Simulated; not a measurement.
## H-SiC-H chair monolayer in a perpendicular field

The cell holds 4 atoms: 2 H, 1 C and 1 Si. Its edges and angles: a = 3.110 Å, b = 3.110 Å, c = 21.179 Å, α = 90.0°, β = 90.0°, γ = 120.0°. Vacuum lies along c.

- method: plane-wave DFT, PBE-D3(BJ), built-in PAW (and 11 further levels or steps)
- program: unnamed code
- settings of one run: cutoff 420 eV, 18×18×1 k-mesh, smearing width 0.05 eV, 1 layers, stack H-SiC-H chair monolayer, PAW set soft 2
- cost: 19 runs, 5.1 min in all on 2 threads of AMD EPYC 7B13 (Zen 3), shared host (the runs of this entry)
- notes: The program’s warnings: xc potential rough in thin density. Across the functionals the thickness runs from 3.34 to 3.46 Å; those runs use a coarser k-mesh, so they are to be compared with each other. Semilocal functionals give gaps that are too small, and excitons are not included.
- gap without field: 3.74 eV
- ionisation energy, upper face: 6.24 eV
- electron affinity, upper face: 2.49 eV
- step between the vacuum levels: 1.76 eV
- equivalent conductor thickness, atoms held: 3.41 Å
- equivalent conductor thickness, atoms relaxed: 3.52 Å
- equivalent conductor thickness, LDA: 3.46 Å
- equivalent conductor thickness, PBE: 3.41 Å
- equivalent conductor thickness, r2SCAN: 3.36 Å
- equivalent conductor thickness, HSE06: 3.34 Å

The induced dipole equals that of a perfect conductor 3.41 Å thick, while the outer atoms lie 3.18 Å apart; an out-of-plane ε follows only once a thickness t is chosen, by 1 − 1/ε = 3.41 Å / t. The two faces differ: the vacuum level above lies 1.76 eV higher than the one below.

[Hosts, paths, dates, database ids (printed as entryN), source tags and the programs' standing remarks are cut or masked in the printed files.]

[Maps of the electrostatic potential energy from the program leave out the sawtooth potential of an applied field or a dipole correction, so their vacuum need not be flat; planar profiles and work functions include it.]
